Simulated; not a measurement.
# Pt(111) / 4.25 Å vacuum / Pt(111): current against voltage, part 2 of 2

How far does the current of Pt(111) / 4.25 Å vacuum / Pt(111) stay linear?

unnamed code; plane-wave DFT, PBE, PAW files; density and current solved under bias between two reservoirs (Landauer), atoms on ideal sites (the session's first sound run).

So far. Step 2 (Under bias): The biased cycles converged, and the potential of a lead differs from one period to the next by at most 29 meV, within some hundredths of an eV as wanted.

### 4. The same junction, with changed settings

The run is repeated with changed settings as a check of sensitivity.

This step: plane-wave DFT, RPBE, PAW files; density and current solved under bias between two reservoirs (Landauer), atoms on ideal sites; changed: hamiltonian.xc = "rpbe", basis.ecutrho_ratio = 4, scf.algorithm = "direct_min".

Contents of input.yaml:

```yaml
crystal:
  lattice:
    - [2.7731313745, 0.0, 0.0]
    - [-1.3865656872, 2.4016022183, 0.0]
    - [0.0, 0.0, 63.5350457142]
  atoms:
    - { symbol: Pt, position: [0.0, 0.0, 0.1101754145] }
    - { symbol: Pt, position: [0.3333333333, 0.6666666667, 0.1458132623] }
    - { symbol: Pt, position: [0.6666666667, 0.3333333333, 0.18145111] }
    - { symbol: Pt, position: [0.0, 0.0, 0.2170889578] }
    - { symbol: Pt, position: [0.3333333333, 0.6666666667, 0.2527268055] }
    - { symbol: Pt, position: [0.6666666667, 0.3333333333, 0.2883646533] }
    - { symbol: Pt, position: [0.0, 0.0, 0.324002501] }
    - { symbol: Pt, position: [0.3333333333, 0.6666666667, 0.3596403488] }
    - { symbol: Pt, position: [0.6666666667, 0.3333333333, 0.3952781965] }
    - { symbol: Pt, position: [0.0, 0.0, 0.4309160443] }
    - { symbol: Pt, position: [0.3333333333, 0.6666666667, 0.466553892] }
    - { symbol: Pt, position: [0.0, 0.0, 0.533446108] }
    - { symbol: Pt, position: [0.3333333333, 0.6666666667, 0.5690839557] }
    - { symbol: Pt, position: [0.6666666667, 0.3333333333, 0.6047218035] }
    - { symbol: Pt, position: [0.0, 0.0, 0.6403596512] }
    - { symbol: Pt, position: [0.3333333333, 0.6666666667, 0.675997499] }
    - { symbol: Pt, position: [0.6666666667, 0.3333333333, 0.7116353467] }
    - { symbol: Pt, position: [0.0, 0.0, 0.7472731945] }
    - { symbol: Pt, position: [0.3333333333, 0.6666666667, 0.7829110422] }
    - { symbol: Pt, position: [0.6666666667, 0.3333333333, 0.81854889] }
    - { symbol: Pt, position: [0.0, 0.0, 0.8541867377] }
    - { symbol: Pt, position: [0.3333333333, 0.6666666667, 0.8898245855] }
kpoints:
  mp_grid: { grid: [8, 8, 1] }
hamiltonian:
  xc: rpbe
scf:
  occupations: { method: fermi_dirac, width: 0.1 }
  max_iter: 80
  algorithm: direct_min
output:
  current_voltage:
    leads: [[4, 5], [15, 16]]
    bias: [0.3, 0.6, 1.0, 1.5, 2.0]
    kmesh: [18, 18]
    de: 0.036
    electrode_ends: [10, 11]
  write_potential: true
  write_density: true
  volumetric_format: npy
basis:
  ecutrho_ratio: 4
```

Run with:

```sh
$ dft run input.yaml --threads 4 --pin off --max-ram 15360MiB --backend cpu --events-out ev --progress --plain --runs-dir out
```

Numbers of over 12 decimals in the logs are rounded to 6 here.

Output:

```text
[...]
Crystal: 22 atoms, lattice volume = 423.141 Å³
Basis set: ecut = 420 eV, 8313 PW (Γ)
Bands: 238, of which v1, the nominal top of the filled ones, is band 198 counted from 1 (197 counted from 0)
Symmetry: 12 space group operations
[...]
k-points: 10 of 64
[...]
SCF iter   1: F=—  HF=-275807.306382 eV  |F-HF|=—  |Δ(HF+E_count)|=         —  Δρ=1.89e-2  dr2=6.49e1  ethr=1.77e-3  ⟨swp⟩=9.5  Hψ=9718  notcnv=0
[...]
SCF iter  11: F=-275807.094789 eV  HF=-275807.094789 eV  |F-HF|=1.75e-10  |Δ(HF+E_count)|=   1.05e-9  Δρ=1.44e-7  dr2=6.92e-10  ethr=1.82e-11  ⟨swp⟩=2.0  Hψ=4455  notcnv=0
SCF 1 converged in 11 iterations: F = -275807.094789 eV  dr2 = 6.92e-10
[...]
bias +0 V, iteration  1: dr2 1.41e-1 eV, mean Fermi level 17.1860 eV
bias +0 V, iteration  2: dr2 4.15e-3 eV, mean Fermi level 17.1846 eV
bias +0 V, iteration  3: dr2 2.29e-3 eV, mean Fermi level 17.1876 eV
bias +0 V, iteration  4: dr2 2.93e-4 eV, mean Fermi level 17.1870 eV
bias +0 V, iteration  5: dr2 7.42e-5 eV, mean Fermi level 17.1876 eV
bias +0 V, iteration  6: dr2 8.96e-6 eV, mean Fermi level 17.1874 eV
bias +0 V, iteration  7: dr2 2.80e-6 eV, mean Fermi level 17.1876 eV
bias +0 V, iteration  8: dr2 3.60e-7 eV, mean Fermi level 17.1874 eV
bias +0 V, iteration  9: dr2 6.11e-8 eV, mean Fermi level 17.1874 eV
bias +0.3 V, iteration  1: dr2 8.02e2 eV, mean Fermi level 17.1949 eV
bias +0.3 V, iteration  2: dr2 1.63e2 eV, mean Fermi level 17.1899 eV
bias +0.3 V, iteration  3: dr2 2.39e-1 eV, mean Fermi level 17.1874 eV
bias +0.3 V, iteration  4: dr2 2.81e-2 eV, mean Fermi level 17.1885 eV
bias +0.3 V, iteration  5: dr2 2.61e-3 eV, mean Fermi level 17.1884 eV
bias +0.3 V, iteration  6: dr2 1.69e-4 eV, mean Fermi level 17.1881 eV
bias +0.3 V, iteration  7: dr2 8.39e-6 eV, mean Fermi level 17.1881 eV
bias +0.3 V, iteration  8: dr2 1.78e-6 eV, mean Fermi level 17.1879 eV
bias +0.3 V, iteration  9: dr2 1.38e-6 eV, mean Fermi level 17.1880 eV
bias +0.3 V, iteration 10: dr2 1.23e-7 eV, mean Fermi level 17.1880 eV
bias +0.3 V, iteration 11: dr2 1.13e-8 eV, mean Fermi level 17.1880 eV
bias +0.6 V, iteration  1: dr2 1.25e-2 eV, mean Fermi level 17.1889 eV
bias +0.6 V, iteration  2: dr2 7.64e-4 eV, mean Fermi level 17.1885 eV
bias +0.6 V, iteration  3: dr2 1.27e-5 eV, mean Fermi level 17.1884 eV
bias +0.6 V, iteration  4: dr2 2.44e-6 eV, mean Fermi level 17.1883 eV
bias +0.6 V, iteration  5: dr2 3.81e-6 eV, mean Fermi level 17.1884 eV
bias +0.6 V, iteration  6: dr2 2.42e-7 eV, mean Fermi level 17.1883 eV
bias +0.6 V, iteration  7: dr2 5.35e-8 eV, mean Fermi level 17.1883 eV
bias +1 V, iteration  1: dr2 2.91e-2 eV, mean Fermi level 17.1898 eV
bias +1 V, iteration  2: dr2 6.21e-2 eV, mean Fermi level 17.1886 eV
bias +1 V, iteration  3: dr2 2.38e-3 eV, mean Fermi level 17.1891 eV
bias +1 V, iteration  4: dr2 1.70e-4 eV, mean Fermi level 17.1888 eV
bias +1 V, iteration  5: dr2 4.04e-5 eV, mean Fermi level 17.1888 eV
bias +1 V, iteration  6: dr2 5.95e-5 eV, mean Fermi level 17.1889 eV
bias +1 V, iteration  7: dr2 8.31e-5 eV, mean Fermi level 17.1889 eV
bias +1 V, iteration  8: dr2 1.16e-6 eV, mean Fermi level 17.1889 eV
bias +1 V, iteration  9: dr2 3.59e-6 eV, mean Fermi level 17.1888 eV
bias +1 V, iteration 10: dr2 3.60e-7 eV, mean Fermi level 17.1888 eV
bias +1 V, iteration 11: dr2 7.57e-8 eV, mean Fermi level 17.1888 eV
bias +1.5 V, iteration  1: dr2 2.62e-1 eV, mean Fermi level 17.1925 eV
bias +1.5 V, iteration  2: dr2 3.17e0 eV, mean Fermi level 17.1914 eV
[...]
bias +2 V, iteration  5: dr2 4.93e-3 eV, mean Fermi level 17.1955 eV
bias +2 V, iteration  6: dr2 9.82e-4 eV, mean Fermi level 17.1954 eV
bias +2 V, iteration  7: dr2 5.62e-3 eV, mean Fermi level 17.1955 eV
bias +2 V, iteration  8: dr2 5.11e-4 eV, mean Fermi level 17.1951 eV
bias +2 V, iteration  9: dr2 2.70e-4 eV, mean Fermi level 17.1951 eV
bias +2 V, iteration 10: dr2 4.15e-4 eV, mean Fermi level 17.1952 eV
bias +2 V, iteration 11: dr2 3.74e-5 eV, mean Fermi level 17.1952 eV
bias +2 V, iteration 12: dr2 2.86e-6 eV, mean Fermi level 17.1952 eV
bias +2 V, iteration 13: dr2 2.89e-6 eV, mean Fermi level 17.1952 eV
bias +2 V, iteration 14: dr2 1.22e-6 eV, mean Fermi level 17.1952 eV
bias +2 V, iteration 15: dr2 3.11e-7 eV, mean Fermi level 17.1952 eV
bias +2 V, iteration 16: dr2 9.26e-8 eV, mean Fermi level 17.1952 eV
transmission: 146 of 1443 steps passed
transmission: 290 of 1443 steps passed
[...]
transmission: 1443 of 1443 steps passed
[...]
SCF converged after 11 iterations
Stability not checked: this state was not tested for a lower state beside it, because a direct minimisation reached the state, and no test of it is asked (direct_minimisation; see scf.lower_state_search)
Free energy (F): -275807.094789 eV
[...]
Internal energy: -275805.786379 eV  (E = F + TS)
E sigma→0 (E₀):  -275806.440584 eV
Entropy (-TS):   -1.308410 eV (-59.473 meV/atom)
Fermi energy:    17.181914 eV
[...]
--- Band table (eV; the first three rows and the last of 10) ---
  k-point 0: bands = [... 194 lower, 15.9596, 15.9596, 16.0081, 16.1669, 16.2682, 16.2682, 16.2693, 16.2693, ... 36 higher]
  k-point 1: bands = [... 194 lower, 15.8364, 15.9566, 16.0214, 16.0226, 16.1363, 16.2786, 16.3034, 16.3048, ... 36 higher]
  k-point 2: bands = [... 194 lower, 16.1806, 16.2271, 16.2283, 16.2859, 16.3891, 16.3906, 16.6722, 16.6742, ... 36 higher]
  k-point 9: bands = [... 194 lower, 17.2186, 17.2188, 17.2359, 17.2380, 21.1305, 21.1310, 21.1329, 21.1341, ... 36 higher]
--- Current–voltage curve ---
[...]
electrodes : end at 29.64 and 33.89 Å
  density    : 255 bands, filled at a thermal energy of 1.000e-1 eV; current at 300 K
[...]
At 0 V the conductance is 1.1804e-5 S, 1.7723e14 S/m².
```

Run time: 16 min. Hardware: 4 threads of AMD EPYC 9R14 (Zen 4), shared host; peak memory 4.2 GiB; 60 min of CPU time.

This step gave:

```
free energy                               : -275807.0948 eV
energy at zero smearing                   : -275806.4406 eV
Fermi energy                              : 17.18 eV
conductance at 0 V                        : 1.77e14 S/m²
conductance at 0 V per cell               : 0.1523 G₀
current at 0.3 V                          : 3.37e-6 A
voltage drop at 0.3 V                     : 0.2888 V
current at 0.6 V                          : 6.78e-6 A
voltage drop at 0.6 V                     : 0.5776 V
current at 1 V                            : 1.13e-5 A
voltage drop at 1 V                       : 0.9641 V
current at 1.5 V                          : 1.70e-5 A
voltage drop at 1.5 V                     : 1.441 V
current at 2 V                            : 2.27e-5 A
voltage drop at 2 V                       : 1.908 V
I/V at the lowest positive bias, per cell : 0.1450 G₀
```

Cell area 6.660 Å². Table of current through one cell, I by bias:

```csv
bias (V),"current through one cell, I (μA)"
0.000,0
0.300,3.37
0.600,6.78
1.000,11.3
1.500,17.0
2.000,22.7
```

Curves for up to five of the biases; the window between the two Fermi levels is ±V/2. Transmission per spin, zone mean against energy, zero at the mean Fermi level; read off at these points:

```csv
energy (eV),0 V,0.3 V,0.6 V,1.5 V,2 V
-1.20,-,-,-,-,0.157
-1.10,-,-,-,-,0.156
-1.00,-,-,-,0.160,0.183
-0.90,-,-,-,0.158,0.171
-0.80,-,-,-,0.160,0.134
-0.70,-,-,-,0.183,0.127
-0.65,-,-,-,0.190,0.131
-0.60,-,-,-,0.181,0.139
-0.54,-,-,0.233,0.160,0.156
-0.50,-,-,0.224,0.150,0.160
-0.40,-,0.216,0.174,0.144,0.155
-0.36,-,0.228,0.168,0.158,0.150
-0.30,-,0.215,0.169,0.151,0.141
-0.20,0.208,0.187,0.184,0.153,0.144
-0.10,0.181,0.164,0.148,0.170,0.159
0.00,0.144,0.148,0.138,0.124,0.159
0.10,0.142,0.124,0.135,0.127,0.159
0.20,0.115,0.115,0.125,0.141,0.119
0.30,-,0.114,0.117,0.135,0.127
0.40,-,0.112,0.120,0.136,0.154
0.50,-,-,0.117,0.134,0.150
0.60,-,-,-,0.132,0.151
0.70,-,-,-,0.129,0.148
0.80,-,-,-,0.134,0.144
0.90,-,-,-,0.121,0.130
1.00,-,-,-,0.118,0.128
1.10,-,-,-,-,0.119
1.20,-,-,-,-,0.108
```

The open channels of the leads at 0 V, zone mean by energy, zero at the Fermi level:

```csv
energy (eV),channels left,channels right
-0.288,1.84,1.84
-0.252,1.97,1.97
-0.216,2.06,2.06
-0.180,2.08,2.08
-0.144,2.04,2.04
-0.108,1.90,1.90
-0.072,1.90,1.90
-0.036,1.95,1.95
0.000,1.80,1.80
0.036,1.79,1.79
0.072,1.75,1.75
0.108,1.60,1.60
0.144,1.44,1.44
0.180,1.23,1.23
0.216,1.16,1.16
0.252,1.21,1.21
0.288,1.05,1.05
```

Hartree potential energy less that at 0 V, planar mean against z:

```csv
z (Å),0.3 V (eV),0.6 V (eV),1 V (eV),1.5 V (eV),2 V (eV)
0,-0.00234,-0.00176,-0.00148,0.00181,0.00376
5,0.134,0.269,0.449,0.675,0.904
10,0.150,0.300,0.500,0.751,1.00
15,0.146,0.292,0.487,0.731,0.977
20,0.144,0.288,0.479,0.715,0.949
25,0.148,0.296,0.494,0.735,0.973
30,0.144,0.287,0.475,0.678,0.870
35,-0.137,-0.277,-0.464,-0.694,-0.921
40,-0.143,-0.287,-0.480,-0.717,-0.948
45,-0.148,-0.296,-0.494,-0.738,-0.978
50,-0.149,-0.298,-0.497,-0.743,-0.988
55,-0.149,-0.299,-0.498,-0.745,-0.990
60,-0.100,-0.197,-0.326,-0.482,-0.643
```

With the changed settings the conductance at 0 V moves by -5.3 % from the earlier run's 1.9e14 S/m².

### 5. What came out

| Item | Value |
| --- | --- |
| conductance at 0 V | 1.9e14 S/m² |
| current density at 0.3 V | 5.33e13 A/m² |
| current density at 0.6 V | 1.07e14 A/m² |
| current density at 1 V | 1.77e14 A/m² |
| current density at 1.5 V | 2.67e14 A/m² |
| current density at 2 V | 3.57e14 A/m² |
| voltage drop at 2 V | 1.90 V |

What this shows: The junction passes 3.6e14 A/m² at 2 V and has a conductance of 1.9e14 S/m² at 0 V. With 0.16 G0 per surface cell the junction lies between tunnelling and contact. 95.2 % of the bias falls between the cuts in the two leads at 2 V, the rest at the reservoirs. I/V changes by a factor of 1.0 from 0.3 to 2 V: the curve is close to ohmic. At such a bias the atoms are still frozen at their places and the functional is that of the ground state; both are approximations. On every other k-point the current differs by up to 5.9 % (at 0.3 V), a sign, though no proof, that the mesh serves. Spin-orbit coupling is left out, which matters for Pt.

[Logs are printed without paths, hosts, clocks, repeated set-up lines and the standing remarks that a program may print on its own settings, such as how far it seeks lower states.]

[Hosts, paths, dates, database ids (printed as entryN), source tags and the programs' standing remarks are cut or masked in the printed files.]
